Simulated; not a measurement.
## Ag(100) / 4.5 Å vacuum / Ag(100): how long must the leads be?

How does the current of Ag(100) / 4.5 Å vacuum / Ag(100) move with the leads' length?

Method: plane-wave DFT, PBE, PAW files; density and current solved under bias between two reservoirs (Landauer), atoms on ideal sites.

## (1) Starting point

The cell holds 18 atoms: 18 Ag. Cell: a = 2.889 Å, b = 2.889 Å, c = 51.190 Å, α = 90.0°, β = 90.0°, γ = 90.0°. It derives from Ag. Regions: left lead, 9 atoms (9 Ag); right lead, 9 atoms (9 Ag). Vacuum lies along c.

## (2) Leads of 16.3 Å

The density is solved on a 7×7 mesh with one point along the slab's normal, since vacuum closes the cell; the transmission takes a finer 14×14 mesh, because tunnelling weighs small parts of the zone. The current is taken at 300 K, and the energy step of 0.036 eV resolves that Fermi function; the density is filled with the wider smearing of 0.1 eV, which the coarser mesh needs. The outer part of each lead acts as a reservoir. Here each lead spans 16.3 Å between its outer planes; longer leads screen the junction better and cost more bands and plane waves.

The input, input.yaml:

```yaml
crystal:
  lattice:
    - [2.8893797293, 0.0, 0.0]
    - [0.0, 2.8893797293, 0.0]
    - [0.0, 0.0, 51.1896]
  atoms:
    - { symbol: Ag, position: [0.0, 0.0, 0.1367465266] }
    - { symbol: Ag, position: [0.5, 0.5, 0.1766589307] }
    - { symbol: Ag, position: [0.0, 0.0, 0.2165713348] }
    - { symbol: Ag, position: [0.5, 0.5, 0.2564837389] }
    - { symbol: Ag, position: [0.0, 0.0, 0.296396143] }
    - { symbol: Ag, position: [0.5, 0.5, 0.336308547] }
    - { symbol: Ag, position: [0.0, 0.0, 0.3762209511] }
    - { symbol: Ag, position: [0.5, 0.5, 0.4161333552] }
    - { symbol: Ag, position: [0.0, 0.0, 0.4560457593] }
    - { symbol: Ag, position: [0.0, 0.0, 0.5439542407] }
    - { symbol: Ag, position: [0.5, 0.5, 0.5838666448] }
    - { symbol: Ag, position: [0.0, 0.0, 0.6237790489] }
    - { symbol: Ag, position: [0.5, 0.5, 0.663691453] }
    - { symbol: Ag, position: [0.0, 0.0, 0.703603857] }
    - { symbol: Ag, position: [0.5, 0.5, 0.7435162611] }
    - { symbol: Ag, position: [0.0, 0.0, 0.7834286652] }
    - { symbol: Ag, position: [0.5, 0.5, 0.8233410693] }
    - { symbol: Ag, position: [0.0, 0.0, 0.8632534734] }
kpoints:
  mp_grid: { grid: [7, 7, 1] }
hamiltonian:
  xc: pbe
scf:
  occupations: { method: fermi_dirac, width: 0.1 }
  max_iter: 80
output:
  current_voltage:
    leads: [[3, 5], [12, 14]]
    bias: [0.5]
    kmesh: [14, 14]
    de: 0.036
    electrode_ends: [8, 9]
  write_potential: true
  write_density: true
  volumetric_format: npy
```

Started as:

```bash
$ dft run input.yaml --threads 4 --pin off --max-ram 15360MiB --backend cpu --events-out ev --progress --plain --runs-dir out
```

Numbers of over 12 decimals in the logs are rounded to 6 here.

The log of the run:

```text
Engine: dft, x86_64-unknown-linux-gnu
Pseudopotentials: kind: paw
Pseudopotential: Ag, paw, valence charge 19, recommended cutoff 420 eV (normal), Ag.paw
Functional definition: PBE
  parameter kappa = 0.804
  parameter beta = 0.066725
  exchange = pbe_x(kappa = kappa, mu = beta*pi^2/3)
  correlation = pbe_c(beta = beta)
Crystal: 18 atoms, lattice volume = 427.357 Å³
Basis set: ecut = 420 eV, 8287 PW (Γ)
Bands: 206, of which v1, the nominal top of the filled ones, is band 171 counted from 1 (170 counted from 0)
Symmetry: 16 space group operations
Space group: P4/mmm (ITA 123), of the structure as read, at distance tolerance 7.5e-5 Å
k-points: 10 of 49
Non-local potential: Ag, projectors of the file, l = 0: 3, l = 1: 2, l = 2: 2, l = 3: 1
PAW form: soft (Blöchl's): semilocal exchange-correlation on the pseudo side does not see the compensation charge
PAW one-centre angular grid: Ag, 590 points (default); XC on 64 Gauss nodes
Initial density: superposition of atomic densities (neutral atoms: chi_scale 0, normalization atom), corrected by the library's trained network
Initial wavefunctions: pseudopotential atomic-orbital guess
Functional: x = pbe(κ = 0.804, μ = 0.219515), c = pbe(β = 0.066725)
SCF iter   1: F=—  HF=-136628.503154 eV  |F-HF|=—  |Δ(HF+E_count)|=         —  Δρ=1.83e-3  dr2=9.41e-1  ethr=1.77e-3  ⟨swp⟩=5.7  Hψ=7129  notcnv=0  defer=165
preconditioner: auto → LDOS  [metal: Δε(μ)=0.116 eV  Ē_g=10.137 eV  σ=0.100 eV  W_gap=0.27  n_scr=142 (ndim 8)  ℏωp=25.3 eV  f_vac=0.258  D(μ)=2.95/eV (n_scr^D=18)  β→1.0]
SCF iter   2: F=—  HF=-136628.488841 eV  |F-HF|=—  |Δ(HF+E_count)|=   1.43e-2  Δρ=1.35e-3  dr2=1.79e-1  ethr=2.75e-4  ⟨swp⟩=1.8  Hψ=2553  notcnv=0  defer=174
SCF iter   3: F=—  HF=-136628.481237 eV  |F-HF|=—  |Δ(HF+E_count)|=   7.60e-3  Δρ=4.20e-4  dr2=1.01e-3  ethr=5.23e-5  ⟨swp⟩=1.5  Hψ=1961  notcnv=0  defer=174
SCF iter   4: F=—  HF=-136628.481202 eV  |F-HF|=—  |Δ(HF+E_count)|=   3.49e-5  Δρ=1.04e-4  dr2=8.61e-5  ethr=2.96e-7  ⟨swp⟩=2.5  Hψ=2999  notcnv=0  defer=174
SCF iter   5: F=—  HF=-136628.480740 eV  |F-HF|=—  |Δ(HF+E_count)|=   4.62e-4  Δρ=4.81e-5  dr2=9.84e-6  ethr=2.52e-8  ⟨swp⟩=2.2  Hψ=3086  notcnv=0  defer=173
SCF iter   6: F=—  HF=-136628.480742 eV  |F-HF|=—  |Δ(HF+E_count)|=   2.21e-6  Δρ=1.98e-5  dr2=1.92e-6  ethr=2.88e-9  ⟨swp⟩=2.7  Hψ=3530  notcnv=0  defer=175
SCF iter   7: F=—  HF=-136628.480742 eV  |F-HF|=—  |Δ(HF+E_count)|=   1.84e-7  Δρ=4.68e-6  dr2=1.93e-7  ethr=5.60e-10  ⟨swp⟩=2.0  Hψ=2976  notcnv=0  defer=175
SCF iter   8: F=-136628.480742 eV  HF=-136628.480742 eV  |F-HF|=1.14e-9  |Δ(HF+E_count)|=   4.88e-8  Δρ=1.29e-6  dr2=1.55e-8  ethr=2.92e-11  ⟨swp⟩=12.6  Hψ=8676  notcnv=0
SCF 1 converged in 8 iterations: F = -136628.480742 eV  dr2 = 1.55e-8
  greatest PAW one-centre occupation: 1.000 electrons in one spin orbital (limit 2), on the Ag atom at site 14 (counted from 0), in its partial waves of l = 0
bias +0 V, iteration  1: dr2 2.75e-2 eV, mean Fermi level 11.2893 eV
bias +0 V, iteration  2: dr2 1.53e-2 eV, mean Fermi level 11.2831 eV
bias +0 V, iteration  3: dr2 6.59e-4 eV, mean Fermi level 11.2869 eV
bias +0 V, iteration  4: dr2 2.55e-5 eV, mean Fermi level 11.2884 eV
bias +0 V, iteration  5: dr2 2.08e-6 eV, mean Fermi level 11.2888 eV
bias +0 V, iteration  6: dr2 9.19e-8 eV, mean Fermi level 11.2888 eV
bias +0.5 V, iteration  1: dr2 1.12e1 eV, mean Fermi level 11.2834 eV
bias +0.5 V, iteration  2: dr2 4.47e-1 eV, mean Fermi level 11.2857 eV
bias +0.5 V, iteration  3: dr2 2.30e-2 eV, mean Fermi level 11.2854 eV
bias +0.5 V, iteration  4: dr2 9.90e-4 eV, mean Fermi level 11.2854 eV
bias +0.5 V, iteration  5: dr2 8.52e-5 eV, mean Fermi level 11.2851 eV
bias +0.5 V, iteration  6: dr2 2.80e-5 eV, mean Fermi level 11.2852 eV
bias +0.5 V, iteration  7: dr2 3.01e-6 eV, mean Fermi level 11.2851 eV
bias +0.5 V, iteration  8: dr2 5.00e-7 eV, mean Fermi level 11.2852 eV
bias +0.5 V, iteration  9: dr2 2.30e-8 eV, mean Fermi level 11.2851 eV
transmission: 101 of 972 steps passed
transmission: 201 of 972 steps passed
[...]
transmission: 972 of 972 steps passed
WARN: The output density's exchange-correlation potential varies sharply where the density is thin. Do not read a vacuum level from v_tot or v_xc, or from such a field of the output density. On a cell that repeats whose density bears no net charge and no dipole along the vacuum's axis use v_es (v_loc + v_h of the components); under efield.dipole_correction with no amplitude use v_es + v_field, which holds any externa [...]
SCF converged after 8 iterations
Free energy (F): -136628.480742 eV
Harris-Foulkes:  -136628.480742 eV  (|F-HF|=1.14e-9)
Internal energy: -136628.371940 eV  (E = F + TS)
E sigma→0 (E₀):  -136628.426341 eV
Entropy (-TS):   -0.108803 eV (-6.045 meV/atom)
Fermi energy:    11.279451 eV
--- Per-component energies (eV) ---
  E_band       = -6272.694044
  E_kinetic    = 9494.432362
  E_local      = -538192.537127  (includes V_loc(G=0)·N_el)
  E_nonlocal   = 1440.913253
  E_hartree    = 266311.002144
  E_xc         = -3326.971558
  E_vxc        = -4227.096210  (∫ρ·V_xc dr)
  E_paw        = -70237.951619  (= ΣΔE_a)
  E_vpaw       = -7410.418137  (= ΣTr[D̂ρ^β])
  E_aug_tail   = 0.005880  (compensation charges beyond the density's cutoff)
  E_ewald      = 197882.734724
  E_smearing   = -0.108803  (= −TS)
  E_closure    = -0.000000  (closes the sum)
  Σ components = -136628.480742   (vs F -136628.480742, Δ=0.00e0)
--- Band table (eV; the first three rows and the last of 10) ---
  k-point 0: bands = [... 167 lower, 8.3795, 8.4114, 8.4760, 8.4760, 8.4767, 8.4767, 8.5418, 9.5745, ... 31 higher]
  k-point 1: bands = [... 167 lower, 8.4356, 8.4359, 8.4362, 8.4430, 8.4437, 9.1976, 9.3465, 10.3286, ... 31 higher]
  k-point 2: bands = [... 167 lower, 8.3579, 8.3738, 8.3745, 9.2397, 9.3425, 10.3921, 10.5537, 11.6738, ... 31 higher]
  k-point 9: bands = [... 167 lower, 13.3586, 13.6156, 13.6203, 14.2410, 14.2684, 14.2861, 14.2989, 15.1442, ... 31 higher]
--- Current–voltage curve ---
  leads      : [3, 5] from 7.00 to 23.34 and [12, 14] from 27.84 to 44.19 Å, reservoirs outside 17.34 and 33.84
  electrodes : end at 23.34 and 27.84 Å
  density    : 224 bands, filled at a thermal energy of 1.000e-1 eV; current at 300 K
  bias (V)   current (A)   every other point   every other energy   edges, levels   drop (V)   electrons moved   misfit (meV)   iterations
        +0      0.0000e0            0.0000e0             0.0000e0        0.0000e0     +0.000            0.00e0          914.3   6
      +0.5     5.8170e-6           5.8663e-6            5.8178e-6      1.2038e-10     +0.428           9.30e-3          925.2   9
  At 0 V the conductance is 1.1598e-5 S, 1.3892e14 S/m².
```

Run time: 2.1 min. Hardware: 4 threads of Intel Xeon Platinum 8488C (Sapphire Rapids), shared host; peak memory 2.9 GiB.

The run finished; it serves as a test, and its numbers are not taken as the result.

## (3) Leads of 22.5 Å

Here each lead spans 22.5 Å between its outer planes; longer leads screen the junction better and cost more bands and plane waves.

System of this step: Ag(100) / 4.5 Å vacuum / Ag(100). The cell holds 24 atoms: 24 Ag. Its edges and angles: a = 2.889 Å, b = 2.889 Å, c = 63.448 Å, α = 90.0°, β = 90.0°, γ = 90.0°. It derives from Ag. Regions: left lead, 12 atoms (12 Ag); right lead, 12 atoms (12 Ag). Vacuum lies along c.

The input, input.yaml:

```yaml
crystal:
  lattice:
    - [2.8893797293, 0.0, 0.0]
    - [0.0, 2.8893797293, 0.0]
    - [0.0, 0.0, 63.4482]
  atoms:
    - { symbol: Ag, position: [0.0, 0.0, 0.1103262189] }
    - { symbol: Ag, position: [0.5, 0.5, 0.14252729] }
    - { symbol: Ag, position: [0.0, 0.0, 0.1747283611] }
    - { symbol: Ag, position: [0.5, 0.5, 0.2069294322] }
    - { symbol: Ag, position: [0.0, 0.0, 0.2391305033] }
    - { symbol: Ag, position: [0.5, 0.5, 0.2713315744] }
    - { symbol: Ag, position: [0.0, 0.0, 0.3035326455] }
    - { symbol: Ag, position: [0.5, 0.5, 0.3357337166] }
    - { symbol: Ag, position: [0.0, 0.0, 0.3679347877] }
    - { symbol: Ag, position: [0.5, 0.5, 0.4001358589] }
    - { symbol: Ag, position: [0.0, 0.0, 0.43233693] }
    - { symbol: Ag, position: [0.5, 0.5, 0.4645380011] }
    - { symbol: Ag, position: [0.5, 0.5, 0.5354619989] }
    - { symbol: Ag, position: [0.0, 0.0, 0.56766307] }
    - { symbol: Ag, position: [0.5, 0.5, 0.5998641411] }
    - { symbol: Ag, position: [0.0, 0.0, 0.6320652123] }
    - { symbol: Ag, position: [0.5, 0.5, 0.6642662834] }
    - { symbol: Ag, position: [0.0, 0.0, 0.6964673545] }
    - { symbol: Ag, position: [0.5, 0.5, 0.7286684256] }
    - { symbol: Ag, position: [0.0, 0.0, 0.7608694967] }
    - { symbol: Ag, position: [0.5, 0.5, 0.7930705678] }
    - { symbol: Ag, position: [0.0, 0.0, 0.8252716389] }
    - { symbol: Ag, position: [0.5, 0.5, 0.85747271] }
    - { symbol: Ag, position: [0.0, 0.0, 0.8896737811] }
kpoints:
  mp_grid: { grid: [7, 7, 1] }
hamiltonian:
  xc: pbe
scf:
  occupations: { method: fermi_dirac, width: 0.1 }
  max_iter: 80
output:
  current_voltage:
    leads: [[5, 7], [17, 19]]
    bias: [0.5]
    kmesh: [14, 14]
    de: 0.036
    electrode_ends: [11, 12]
  write_potential: true
  write_density: true
  volumetric_format: npy
```

The log of the run:

```text
[...]
Crystal: 24 atoms, lattice volume = 529.698 Å³
Basis set: ecut = 420 eV, 10289 PW (Γ)
Bands: 274, of which v1, the nominal top of the filled ones, is band 228 counted from 1 (227 counted from 0)
Symmetry: 16 space group operations
[...]
k-points: 10 of 49
[...]
SCF iter   1: F=—  HF=-182171.883186 eV  |F-HF|=—  |Δ(HF+E_count)|=         —  Δρ=1.80e-3  dr2=1.69e0  ethr=1.77e-3  ⟨swp⟩=5.2  Hψ=8856  notcnv=0  defer=236
[...]
SCF iter   8: F=-182171.841513 eV  HF=-182171.841513 eV  |F-HF|=2.61e-8  |Δ(HF+E_count)|=   5.13e-8  Δρ=1.10e-6  dr2=3.68e-8  ethr=2.19e-11  ⟨swp⟩=4.0  Hψ=6101  notcnv=0
SCF 1 converged in 8 iterations: F = -182171.841513 eV  dr2 = 3.68e-8
[...]
bias +0 V, iteration  1: dr2 5.83e-2 eV, mean Fermi level 12.4716 eV
bias +0 V, iteration  2: dr2 7.12e-3 eV, mean Fermi level 12.4667 eV
bias +0 V, iteration  3: dr2 3.41e-4 eV, mean Fermi level 12.4689 eV
bias +0 V, iteration  4: dr2 4.01e-5 eV, mean Fermi level 12.4698 eV
bias +0 V, iteration  5: dr2 2.35e-6 eV, mean Fermi level 12.4702 eV
bias +0 V, iteration  6: dr2 2.27e-7 eV, mean Fermi level 12.4704 eV
bias +0 V, iteration  7: dr2 3.31e-8 eV, mean Fermi level 12.4705 eV
bias +0.5 V, iteration  1: dr2 2.51e1 eV, mean Fermi level 12.4861 eV
bias +0.5 V, iteration  2: dr2 4.76e0 eV, mean Fermi level 12.4731 eV
bias +0.5 V, iteration  3: dr2 1.42e-3 eV, mean Fermi level 12.4712 eV
bias +0.5 V, iteration  4: dr2 3.75e-4 eV, mean Fermi level 12.4704 eV
bias +0.5 V, iteration  5: dr2 1.73e-5 eV, mean Fermi level 12.4707 eV
bias +0.5 V, iteration  6: dr2 2.91e-6 eV, mean Fermi level 12.4707 eV
bias +0.5 V, iteration  7: dr2 1.59e-7 eV, mean Fermi level 12.4707 eV
bias +0.5 V, iteration  8: dr2 1.86e-8 eV, mean Fermi level 12.4707 eV
transmission: 116 of 1152 steps passed
transmission: 236 of 1152 steps passed
[...]
transmission: 1152 of 1152 steps passed
[...]
SCF converged after 8 iterations
Free energy (F): -182171.841513 eV
[...]
Internal energy: -182171.663173 eV  (E = F + TS)
E sigma→0 (E₀):  -182171.752343 eV
Entropy (-TS):   -0.178340 eV (-7.431 meV/atom)
Fermi energy:    12.457498 eV
[...]
--- Band table (eV; the first three rows and the last of 10) ---
  k-point 0: bands = [... 224 lower, 9.6140, 9.6140, 9.6660, 9.6660, 9.6665, 9.6665, 9.7317, 9.8390, ... 42 higher]
  k-point 1: bands = [... 224 lower, 9.6276, 9.6277, 9.6339, 9.6348, 9.8053, 9.8936, 10.5471, 10.6700, ... 42 higher]
  k-point 2: bands = [... 224 lower, 9.5610, 9.5621, 10.0327, 10.1000, 10.8580, 10.9527, 11.7891, 11.9240, ... 42 higher]
  k-point 9: bands = [... 224 lower, 14.7050, 14.7072, 15.1220, 15.1303, 15.3039, 15.3453, 15.7164, 15.7341, ... 42 higher]
--- Current–voltage curve ---
[...]
electrodes : end at 29.47 and 33.97 Å
  density    : 286 bands, filled at a thermal energy of 1.000e-1 eV; current at 300 K
[...]
At 0 V the conductance is 1.1746e-5 S, 1.4070e14 S/m².
```

Wall time 3 min (4 threads); peak memory 4.2 GiB; 11 min of CPU time.

Numbers from this step:

```yaml
free_energy: -182171.8415 eV
energy_at_zero_smearing: -182171.7523 eV
fermi_energy: 12.46 eV
conductance_at_0_v: 1.41e14 S/m²
conductance_at_0_v_per_cell: 0.1516 G₀
current_at_0p5_v: 5.86e-6 A
voltage_drop_at_0p5_v: 0.4323 V
cell_area: 8.349 Å²
i_v_at_the_lowest_positive_bias_per_cell: 0.1511 G₀
```

Cell area 8.349 Å². The current through one cell, I by bias:

| bias (V) | current through one cell, I (μA) |
| --- | --- |
| 0.000 | 0 |
| 0.500 | 5.86 |

Curves for up to five of the biases; the window between the two Fermi levels is ±V/2. The transmission per spin, zone mean by energy, zero at the mean Fermi level; read off at these points:

| energy (eV) | 0 V | 0.5 V |
| --- | --- | --- |
| -0.540 | - | 0.111 |
| -0.504 | - | 0.113 |
| -0.432 | - | 0.119 |
| -0.396 | - | 0.121 |
| -0.324 | - | 0.123 |
| -0.288 | 0.128 | 0.128 |
| -0.216 | 0.134 | 0.134 |
| -0.180 | 0.136 | 0.137 |
| -0.144 | 0.139 | 0.140 |
| -0.072 | 0.145 | 0.143 |
| -0.036 | 0.148 | 0.146 |
| 0.000 | 0.152 | 0.150 |
| 0.036 | 0.155 | 0.154 |
| 0.072 | 0.159 | 0.157 |
| 0.144 | 0.162 | 0.163 |
| 0.180 | 0.164 | 0.167 |
| 0.216 | 0.169 | 0.170 |
| 0.288 | 0.176 | 0.178 |
| 0.324 | - | 0.181 |
| 0.396 | - | 0.184 |
| 0.432 | - | 0.190 |
| 0.504 | - | 0.198 |
| 0.540 | - | 0.202 |

The open channels of the leads at 0 V, zone mean by energy, zero at the Fermi level:

| energy (eV) | channels left | channels right |
| --- | --- | --- |
| -0.288 | 0.923 | 0.923 |
| -0.252 | 0.923 | 0.923 |
| -0.216 | 0.923 | 0.923 |
| -0.180 | 0.923 | 0.923 |
| -0.144 | 0.883 | 0.883 |
| -0.108 | 0.883 | 0.883 |
| -0.072 | 0.883 | 0.883 |
| -0.036 | 0.923 | 0.923 |
| 0.000 | 0.923 | 0.923 |
| 0.036 | 0.923 | 0.923 |
| 0.072 | 0.923 | 0.923 |
| 0.108 | 0.923 | 0.923 |
| 0.144 | 0.883 | 0.883 |
| 0.180 | 0.883 | 0.883 |
| 0.216 | 0.923 | 0.923 |
| 0.252 | 0.923 | 0.923 |
| 0.288 | 0.923 | 0.923 |

Hartree potential energy less that at 0 V, planar mean, 0.5 V against z:

| z (Å) | Hartree potential energy less that at 0 V, planar mean, 0.5 V (eV) |
| --- | --- |
| 0.0 | 0.00195 |
| 2.5 | 0.117 |
| 5.0 | 0.225 |
| 7.5 | 0.248 |
| 10.0 | 0.244 |
| 12.5 | 0.236 |
| 15.0 | 0.228 |
| 17.5 | 0.222 |
| 20.0 | 0.220 |
| 22.5 | 0.213 |
| 25.0 | 0.218 |
| 27.5 | 0.216 |
| 30.0 | 0.219 |
| 32.5 | -0.143 |
| 35.0 | -0.212 |
| 37.5 | -0.218 |
| 40.0 | -0.214 |
| 42.5 | -0.218 |
| 45.0 | -0.216 |
| 47.5 | -0.225 |
| 50.0 | -0.236 |
| 52.5 | -0.245 |
| 55.0 | -0.248 |
| 57.5 | -0.249 |
| 60.0 | -0.157 |
| 62.5 | -0.0417 |

The biased cycles converged, and the potential of a lead differs from one period to the next by at most 88 meV, more than the few hundredths of an eV wanted.

[end of part 1 of 2]

[Logs are printed without paths, hosts, clocks, repeated set-up lines and the standing remarks that a program may print on its own settings, such as how far it seeks lower states.]

[Hosts, paths, dates, database ids (printed as entryN), source tags and the programs' standing remarks are cut or masked in the printed files.]
